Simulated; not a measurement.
# MgS/SrO: band offsets and transmission through a thin layer, part 3 of 5

Wanted: offsets, T(E) and decay with thickness for MgS/SrO. The lead is MgS rock salt(001) and the layer set into it SrO rock salt(001), on a common net of side 3.688 Å (-0.3 % and +0.3 % against typed lattice constants near PBE's). Layer spacings come from each crystal relaxed along the normal on that net, and the joins take the mean spacing. The first steps treat the bulk crystals alone. r2SCAN has lattice constants of its own, so the true strain differs.

r2SCAN DFT, plane waves, PAW files (the session's first sound run).

So far, slowest decay in the lead, at its filling level (Å⁻¹): step 6 (transmission through the layer, stack MgS 7 / SrO 1 …) 0.271.

### 7. Transmission through the layer, stack MgS 7 / SrO 2, barrier thickness 5.15 Å

Level of this step: r2SCAN DFT, plane waves, PAW files; ballistic transmission by layer matching, the first crystal as both leads.

System of this step: MgS (7) / SrO (2). The cell holds 18 atoms: 7 S, 7 Mg, 2 O and 2 Sr. Cell: a = 3.688 Å, b = 3.688 Å, c = 23.457 Å, α = 85.5°, β = 85.5°, γ = 90.0°. Regions: 0: MgS, 14 atoms (7 S and 7 Mg); 1: SrO, 4 atoms (2 O and 2 Sr). The structure's axis is c.

A thicker layer on the same net, with the same lead.

File input.yaml:

```yaml
crystal:
  lattice:
    - [3.688, 0.0, 0.0]
    - [0.0, 3.688, 0.0]
    - [1.844, 1.844, 23.3112052962]
  atoms:
    - { symbol: S, position: [0.0, 0.0, 0.0] }
    - { symbol: Mg, position: [0.5, 0.5, 0.0] }
    - { symbol: S, position: [0.444292917, 0.444292917, 0.1114141659] }
    - { symbol: Mg, position: [-0.055707083, -0.055707083, 0.1114141659] }
    - { symbol: S, position: [-0.1114141659, -0.1114141659, 0.2228283319] }
    - { symbol: Mg, position: [0.3885858341, 0.3885858341, 0.2228283319] }
    - { symbol: S, position: [0.3328787511, 0.3328787511, 0.3342424978] }
    - { symbol: Mg, position: [-0.1671212489, -0.1671212489, 0.3342424978] }
    - { symbol: S, position: [-0.2228283319, -0.2228283319, 0.4456566638] }
    - { symbol: Mg, position: [0.2771716681, 0.2771716681, 0.4456566638] }
    - { symbol: S, position: [0.2214645851, 0.2214645851, 0.5570708297] }
    - { symbol: Mg, position: [-0.2785354149, -0.2785354149, 0.5570708297] }
    - { symbol: S, position: [-0.3342424978, -0.3342424978, 0.6684849957] }
    - { symbol: Mg, position: [0.1657575022, 0.1657575022, 0.6684849957] }
    - { symbol: O, position: [0.1103913559, 0.1103913559, 0.7792172882] }
    - { symbol: Sr, position: [-0.3896086441, -0.3896086441, 0.7792172882] }
    - { symbol: O, position: [-0.4446338537, -0.4446338537, 0.8892677074] }
    - { symbol: Sr, position: [0.0553661463, 0.0553661463, 0.8892677074] }
kpoints:
  mp_grid: { grid: [8, 8, 1] }
scf:
  occupations: { method: fixed }
  max_iter: 120
hamiltonian:
  xc: r2scan
output:
  eigenvalues: true
  transmission:
    leads: [[6, 8]]
    kpoints: [[0.0, 0.0]]
    e_range: [-1.5, 5.4]
    de: 0.09
  write_potential: true
  write_density: true
  volumetric_format: npy
  elf: true
```

Launch:

```
$ dft run input.yaml --threads 4 --pin off --max-ram 10240MiB --backend cpu --events-out ev --progress --plain --runs-dir out
```

Numbers of over 12 decimals in the logs are rounded to 6 here.

Log:

```text
Warning: crystal.symmetry: narrowed to the stabiliser of the k-point mesh — unitary ops 16 → 4; excluded 12 operations that carry a point of the 8×8×1 mesh (shift [0, 0, 0]) off the mesh (the run samples exactly the mesh kpoints.mp_grid names, as under crystal.symmetry.detect: false, and its converged state has the mesh's symmetry, not the crystal's; ε∞, the Born charges and the force constants of a linear response (`dielectric:` by the response, `phonons.method: dfpt`) are averaged over those of the crystal's operations that the state keeps within a tolerance, where `mesh_tensors`, `unaveraged_element` or `gamma_mean_max_change_ev_ang2` stands beside them; [rest of the remark cut]
[...]
Crystal: 18 atoms, lattice volume = 317.064 Å³
Basis set: ecut = 500 eV, 8057 PW (Γ), exchange–correlation on 108×108×720 points (64 copies of the dense FFT grid, shifted against one another)
Bands: 90, of which v1, the nominal top of the filled ones, is band 72 counted from 1 (71 counted from 0)
Symmetry: 4 space group operations
k-points: 21 of 64
[...]
SCF iter   1: F=—  HF=-28101.659796 eV  |F-HF|=—  |Δ(HF+E_count)|=         —  Δρ=7.13e-3  dr2=1.39e-1  dr2_τ=1.56e-1  ethr=1.77e-3  ⟨swp⟩=5.0  Hψ=6536  notcnv=0  defer=293
[...]
SCF iter   8: F=-28102.135727 eV  HF=-28102.135727 eV  |F-HF|=4.51e-10  |Δ(HF+E_count)|=   4.34e-8  Δρ=1.43e-6  dr2=8.59e-9  dr2_τ=1.42e-9  ethr=6.94e-11  ⟨swp⟩=16.8  Hψ=10562  notcnv=0
SCF 1 converged in 8 iterations: F = -28102.135727 eV  dr2 = 8.59e-9
[...]
transmission: 4 of 38 steps passed
transmission: 12 of 38 steps passed
[...]
transmission: 38 of 38 steps passed
SCF converged after 8 iterations
Free energy (F): -28102.135727 eV
[...]
Internal energy: -28102.135727 eV  (E = F + TS)
E sigma→0 (E₀):  -28102.135727 eV
Fermi energy:    6.510442 eV
[...]
--- Band table (eV; the first three rows and the last of 21) ---
  k-point 0: bands = [... 68 lower, 6.4288, 6.4288, 6.5104, 6.5104, 9.9704, 10.3172, 10.6423, 10.6667, ... 14 higher]
  k-point 1: bands = [... 68 lower, 6.2469, 6.2940, 6.3287, 6.3709, 10.3757, 10.6836, 11.0888, 11.1151, ... 14 higher]
  k-point 2: bands = [... 68 lower, 5.9982, 6.0356, 6.1841, 6.2040, 11.0168, 11.2636, 11.6366, 11.9397, ... 14 higher]
  k-point 20: bands = [... 68 lower, 6.1106, 6.1108, 6.3252, 6.3257, 9.8983, 10.1537, 10.2482, 10.8470, ... 14 higher]
--- Transmission ---
  basis      : 145 plane waves across, 38 finite elements along
  points     : 1, as listed
[...]
channels       : 0.000000e0 a spin
[...]
slowest decay  : 0.2713 /Å at (0.0000, 0.0000)
  junction   : crystal 0 to crystal 0, 8.39 to 29.11 Å
    transmission   : 0.000000e0 a spin
[...]
```

Elapsed: 25 s, on 4 threads of Arm Neoverse V2, shared host; peak memory 1.8 GiB; 95 s of CPU time.

Numbers from this step:

```
free energy                      : -28102.1357 eV
Fermi energy                     : 6.510 eV
gap on the k-mesh                : 3.388 eV
potential step in the lower lead : 2.4 meV
```

One spin. Transmission, mean over the listed wavevectors against energy, zero at the highest filled level on the SCF mesh:

```
energy (eV)  transmission, mean over the listed wavevectors
      -1.50                                           0.364
      -1.32                                           0.340
      -1.14                                           0.388
      -1.05                                           0.938
      -0.96                                           0.838
      -0.78                                           0.794
      -0.60                                           0.787
      -0.42                                           0.761
      -0.24                                           0.598
      -0.06                                               0
       0.03                                               0
       0.12                                               0
       0.39                                               0
       0.57                                               0
       0.75                                               0
       0.93                                               0
       1.11                                               0
       1.29                                               0
       1.47                                               0
       1.65                                               0
       1.83                                               0
       2.01                                               0
       2.19                                               0
       2.37                                               0
       2.55                                               0
       2.73                                               0
       2.91                                               0
       3.09                                               0
       3.27                                               0
       3.45                                          0.0168
       3.72                                          0.0505
       3.90                                          0.0523
       4.08                                          8.7e-4
       4.26                                           0.354
       4.44                                           0.675
       4.62                                           0.422
       4.80                                            1.29
       4.98                                            1.22
       5.16                                            1.18
       5.34                                            1.17
```

Electrostatic potential energy in the ca plane at fractional y = 0.000, with atoms of S within 0.2 Å of it. With pseudopotentials it is smooth inside the atoms' cores, unlike the true potential.

Ten even steps from '0' (-30 eV) to '9' (11 eV), each cell a mean:
```
54679998789999988999988889999999997300058830
42478987578999888999999999999999998754578973
65679997678999888899999999999999999888889998
87789998889999888899999999999999999999999999
98999999889999988999999999999999999999999999
99999998889999988999988889999999999988999999
99999998888999877899876678999999998766789999
99999998888999865799864368999548997410378975
88999999888999876899863258998105996100048840
77789999889999988999876678999426996100037711
```
Columns run along c (16.0 Å, from fractional 0.32 to 1.00 of the cell; values clipped at the 3rd and 97th percentile), rows up along a (3.7 Å). Atoms in or near the plane, at fractional coordinates: S at (0.00, 0.00).

ELF in the ca plane at fractional y = 0.000, with atoms of S within 0.2 Å of it. It is the smooth field of the valence electrons, not physical close to the nuclei.

Values, 6 rows by 16 columns, each cell a mean:
```
0.64 0.50 0.33 0.25 0.82 0.66 0.66 0.12 0.10 0.55 0.86 0.56 0.21 0.45 0.16 0.37
0.76 0.29 0.09 0.10 0.72 0.83 0.57 0.08 0.08 0.56 0.86 0.64 0.07 0.05 0.17 0.66
0.23 0.06 0.13 0.10 0.33 0.65 0.25 0.30 0.32 0.31 0.78 0.45 0.26 0.39 0.16 0.61
0.35 0.06 0.14 0.11 0.08 0.15 0.08 0.56 0.63 0.13 0.21 0.15 0.63 0.82 0.31 0.18
0.79 0.30 0.06 0.08 0.42 0.61 0.17 0.51 0.61 0.12 0.07 0.10 0.73 0.85 0.49 0.13
0.54 0.50 0.30 0.18 0.78 0.84 0.48 0.13 0.22 0.27 0.65 0.27 0.59 0.84 0.39 0.09
```
Columns run along c (16.0 Å, from fractional 0.00 to 0.68 of the cell), rows up along a (3.7 Å).

Valence density in the ca plane at fractional y = 0.000, with atoms of S within 0.2 Å of it. It is the smooth field of the valence electrons, not physical close to the nuclei.

Ten steps, logarithmic in the rise over the least value, from '0' (0.0 e/Å³) to '9' (3.7 e/Å³), each cell a mean:
```
45422345654322333322223321124665324789864577
57522356665321222211233331112343212467643467
35422346665321122111234432101221100233311245
23322245554321222111234432101111000011100123
33322234443222333321233332101221000011000012
34432122332223455432223321112332100122100122
34432111221124566542223321124554312455421244
34432111221124566543236631246886434788753456
33322123332124566542236741247998535899864577
23222234443223455432123421246897536898975676
```
Columns run along c (16.0 Å, from fractional 0.32 to 1.00 of the cell), rows up along a (3.7 Å). Atoms in or near the plane, at fractional coordinates: S at (0.00, 0.00).

At the listed wavevectors the lead's channels close after -0.15 eV and open again at +3.36 eV (grid energies). At +3.56 eV, 0.2 eV over the upper of these grid energies, the mean transmission is 0.031, and at -0.35 eV it is 0.73. In the worse lead the potential repeats within 2.4 meV, which the program lets pass.

### 8. Transmission through the layer, stack MgS 7 / SrO 3, barrier thickness 7.71 Å

System of this step: MgS (7) / SrO (3). The cell holds 20 atoms: 7 S, 7 Mg, 3 O and 3 Sr. Cell: a = 3.688 Å, b = 3.688 Å, c = 25.877 Å, α = 90.0°, β = 90.0°, γ = 90.0°. Regions: 0: MgS, 14 atoms (7 S and 7 Mg); 1: SrO, 6 atoms (3 O and 3 Sr). The structure's axis is c.

A thicker layer on the same net, with the same lead.

File input.yaml:

```yaml
crystal:
  lattice:
    - [3.688, 0.0, 0.0]
    - [0.0, 3.688, 0.0]
    - [0.0, 0.0, 25.8766132108]
  atoms:
    - { symbol: S, position: [0.0, 0.0, 0.0] }
    - { symbol: Mg, position: [0.5, 0.5, 0.0] }
    - { symbol: S, position: [0.5, 0.5, 0.1003685635] }
    - { symbol: Mg, position: [0.0, 0.0, 0.1003685635] }
    - { symbol: S, position: [0.0, 0.0, 0.2007371269] }
    - { symbol: Mg, position: [0.5, 0.5, 0.2007371269] }
    - { symbol: S, position: [0.5, 0.5, 0.3011056904] }
    - { symbol: Mg, position: [0.0, 0.0, 0.3011056904] }
    - { symbol: S, position: [0.0, 0.0, 0.4014742539] }
    - { symbol: Mg, position: [0.5, 0.5, 0.4014742539] }
    - { symbol: S, position: [0.5, 0.5, 0.5018428173] }
    - { symbol: Mg, position: [0.0, 0.0, 0.5018428173] }
    - { symbol: S, position: [0.0, 0.0, 0.6022113808] }
    - { symbol: Mg, position: [0.5, 0.5, 0.6022113808] }
    - { symbol: O, position: [0.5, 0.5, 0.7019656718] }
    - { symbol: Sr, position: [0.0, 0.0, 0.7019656718] }
    - { symbol: O, position: [0.0, 0.0, 0.8011056904] }
    - { symbol: Sr, position: [0.5, 0.5, 0.8011056904] }
    - { symbol: O, position: [0.5, 0.5, 0.900245709] }
    - { symbol: Sr, position: [0.0, 0.0, 0.900245709] }
kpoints:
  mp_grid: { grid: [8, 8, 1] }
scf:
  occupations: { method: fixed }
  max_iter: 120
hamiltonian:
  xc: r2scan
output:
  eigenvalues: true
  transmission:
    leads: [[6, 8]]
    kpoints: [[0.0, 0.0]]
    e_range: [-1.5, 5.4]
    de: 0.09
  write_potential: true
  write_density: true
  volumetric_format: npy
```

Log:

```text
[...]
Crystal: 20 atoms, lattice volume = 351.957 Å³
Basis set: ecut = 500 eV, 8983 PW (Γ), exchange–correlation on 108×108×768 points (64 copies of the dense FFT grid, shifted against one another)
Bands: 100, of which v1, the nominal top of the filled ones, is band 80 counted from 1 (79 counted from 0)
Symmetry: 16 space group operations
[...]
k-points: 15 of 64
[...]
k-point 14: bands = [... 76 lower, 6.2400, 6.2400, 6.4210, 6.4210, 9.9673, 10.2334, 10.3642, 10.8003, ... 16 higher]
--- Transmission ---
  basis      : 145 plane waves across, 41 finite elements along
  points     : 1, as listed
[...]
channels       : 0.000000e0 a spin
[...]
slowest decay  : 0.2711 /Å at (0.0000, 0.0000)
  junction   : crystal 0 to crystal 0, 8.39 to 31.67 Å
    transmission   : 0.000000e0 a spin
[...]
[key lines of the parts left out:]
SCF converged after 8 iterations
Free energy (F): -32229.184025 eV
Fermi energy:    6.584800 eV
```

Elapsed: 22 s, on 4 threads; peak memory 1.9 GiB; 87 s of CPU time.

One spin. Transmission, mean over the listed wavevectors against energy, zero at the highest filled level on the SCF mesh:

energy (eV), transmission, mean over the listed wavevectors and a bar:
```
    -1.50       0.08 ##
    -1.23       0.70 ##############
    -1.05       0.99 ###################
    -0.96       1.00 ###################
    -0.78       0.87 #################
    -0.60       0.81 ################
    -0.33       0.65 #############
    -0.06       0.00 
     0.03       0.00 
     0.12       0.00 
     0.39       0.00 
     0.66       0.00 
     0.84       0.00 
     1.11       0.00 
     1.29       0.00 
     1.56       0.00 
     1.83       0.00 
     2.01       0.00 
     2.28       0.00 
     2.55       0.00 
     2.73       0.00 
     3.00       0.00 
     3.18       0.00 
     3.45       0.00 
     3.72       0.01 
     3.90       0.06 #
     4.17       0.44 #########
     4.35       0.66 #############
     4.44       0.58 ###########
     4.62       0.30 ######
     4.89       0.73 ##############
     5.07       1.14 ######################
     5.34       1.55 ##############################
```

At the listed wavevectors the lead's channels close after -0.15 eV and open again at +3.36 eV (grid energies). At +3.56 eV, 0.2 eV over the upper of these grid energies, the mean transmission is 0.0047, and at -0.35 eV it is 0.67. In the worse lead the potential repeats within 2.5 meV, which the program lets pass.

### 9. Transmission through the layer, stack MgS 7 / SrO 5, barrier thickness 12.84 Å

System of this step: MgS (7) / SrO (5). The cell holds 24 atoms: 7 S, 7 Mg, 5 O and 5 Sr. Its edges and angles: a = 3.688 Å, b = 3.688 Å, c = 31.007 Å, α = 90.0°, β = 90.0°, γ = 90.0°. Regions: 0: MgS, 14 atoms (7 S and 7 Mg); 1: SrO, 10 atoms (5 O and 5 Sr). The structure's axis is c.

A thicker layer on the same net, with the same lead.

File input.yaml:

```yaml
crystal:
  lattice:
    - [3.688, 0.0, 0.0]
    - [0.0, 3.688, 0.0]
    - [0.0, 0.0, 31.0074290402]
  atoms:
    - { symbol: S, position: [0.0, 0.0, 0.0] }
    - { symbol: Mg, position: [0.5, 0.5, 0.0] }
    - { symbol: S, position: [0.5, 0.5, 0.0837605237] }
    - { symbol: Mg, position: [0.0, 0.0, 0.0837605237] }
    - { symbol: S, position: [0.0, 0.0, 0.1675210474] }
    - { symbol: Mg, position: [0.5, 0.5, 0.1675210474] }
    - { symbol: S, position: [0.5, 0.5, 0.2512815711] }
    - { symbol: Mg, position: [0.0, 0.0, 0.2512815711] }
    - { symbol: S, position: [0.0, 0.0, 0.3350420948] }
    - { symbol: Mg, position: [0.5, 0.5, 0.3350420948] }
    - { symbol: S, position: [0.5, 0.5, 0.4188026185] }
    - { symbol: Mg, position: [0.0, 0.0, 0.4188026185] }
    - { symbol: S, position: [0.0, 0.0, 0.5025631422] }
    - { symbol: Mg, position: [0.5, 0.5, 0.5025631422] }
    - { symbol: O, position: [0.5, 0.5, 0.5858110375] }
    - { symbol: Sr, position: [0.0, 0.0, 0.5858110375] }
    - { symbol: O, position: [0.0, 0.0, 0.6685463043] }
    - { symbol: Sr, position: [0.5, 0.5, 0.6685463043] }
    - { symbol: O, position: [0.5, 0.5, 0.7512815711] }
    - { symbol: Sr, position: [0.0, 0.0, 0.7512815711] }
    - { symbol: O, position: [0.0, 0.0, 0.8340168379] }
    - { symbol: Sr, position: [0.5, 0.5, 0.8340168379] }
    - { symbol: O, position: [0.5, 0.5, 0.9167521047] }
    - { symbol: Sr, position: [0.0, 0.0, 0.9167521047] }
kpoints:
  mp_grid: { grid: [8, 8, 1] }
scf:
  occupations: { method: fixed }
  max_iter: 120
hamiltonian:
  xc: r2scan
output:
  eigenvalues: true
  dos: { projected: true, e_range: [-5, 7], de: 0.05 }
  transmission:
    leads: [[6, 8]]
    kpoints: [[0.0, 0.0]]
    e_range: [-1.5, 5.4]
    de: 0.09
  write_potential: true
  write_density: true
  volumetric_format: npy
checkpoint:
  write: b5.run
  compress: false
  write_wavefunctions: false
```

Log:

```text
[...]
Crystal: 24 atoms, lattice volume = 421.743 Å³
Basis set: ecut = 500 eV, 10721 PW (Γ), exchange–correlation on 108×108×960 points (64 copies of the dense FFT grid, shifted against one another)
Bands: 120, of which v1, the nominal top of the filled ones, is band 96 counted from 1 (95 counted from 0)
Symmetry: 16 space group operations
[...]
k-points: 15 of 64
[...]
k-point 14: bands = [... 92 lower, 6.4543, 6.4755, 6.5575, 6.5575, 10.1080, 10.3637, 10.4623, 10.7610, ... 20 higher]
--- Transmission ---
  basis      : 145 plane waves across, 51 finite elements along
  points     : 1, as listed
[...]
channels       : 0.000000e0 a spin
[...]
slowest decay  : 0.2727 /Å at (0.0000, 0.0000)
  junction   : crystal 0 to crystal 0, 8.39 to 36.80 Å
    transmission   : 0.000000e0 a spin
[...]
[key lines of the parts left out:]
SCF converged after 8 iterations
Free energy (F): -40483.285419 eV
Fermi energy:    6.700081 eV
```

It took 33 s on 4 threads; peak memory 2.5 GiB.

At the listed wavevectors the lead's channels close after -0.15 eV and open again at +3.36 eV (grid energies). At +3.56 eV, 0.2 eV over the upper of these grid energies, the mean transmission is 5.0e-5, and at -0.35 eV it is 0.91. In the worse lead the potential repeats within 2.5 meV, which the program lets pass.

### 10. Comparing the runs

Times are for 4 threads of Arm Neoverse V2, shared host. The runs compared:

```
no.  barrier thickness (Å)  potential step in the lower lead (meV)  time  memory (GiB)
  1                   2.58                                     2.6  16 s           1.4
  2                   5.15                                     2.4  25 s           1.8
  3                   7.71                                     2.5  22 s           1.9
  4                  12.84                                     2.5  33 s           2.5
```

The runs together. The transmission, mean over the listed wavevectors by energy, zero at the highest filled level on the SCF mesh:

```
energy (eV)   2.58    5.15     7.71    12.84
      -1.50  0.566   0.364   0.0826   0.0127
      -1.23  0.799   0.205    0.697    0.715
      -0.96  0.877   0.838    1.000    0.767
      -0.78  0.889   0.794    0.873    0.823
      -0.69  0.887   0.790    0.842    0.885
      -0.42  0.836   0.761    0.722    0.982
      -0.15      0  2.1e-4   8.5e-4    0.254
       0.03      0       0        0        0
       0.12      0       0        0        0
       0.39      0       0        0        0
       0.66      0       0        0        0
       0.93      0       0        0        0
       1.20      0       0        0        0
       1.47      0       0        0        0
       1.74      0       0        0        0
       2.10      0       0        0        0
       2.37      0       0        0        0
       2.64      0       0        0        0
       2.91      0       0        0        0
       3.18      0       0        0        0
       3.45  0.968  0.0168  0.00184   1.4e-5
       3.54  1.000  0.0281  0.00388   3.8e-5
       3.72  0.915  0.0505   0.0141   2.4e-4
       3.99  0.716  0.0305    0.120  0.00640
       4.26  0.558   0.354    0.608    0.150
       4.53   1.06   0.487    0.338    0.151
       4.80   1.56    1.29    0.428    0.528
       5.07   1.85    1.20     1.14     1.70
       5.16   1.86    1.18     1.28     1.55
       5.34   1.80    1.17     1.55     1.31
```

(Part 3 of 5 ends here.)

[Logs are printed without paths, hosts, clocks, repeated set-up lines and the standing remarks that a program may print on its own settings, such as how far it seeks lower states.]

[Hosts, paths, dates, database ids (printed as entryN), source tags and the programs' standing remarks are cut or masked in the printed files.]
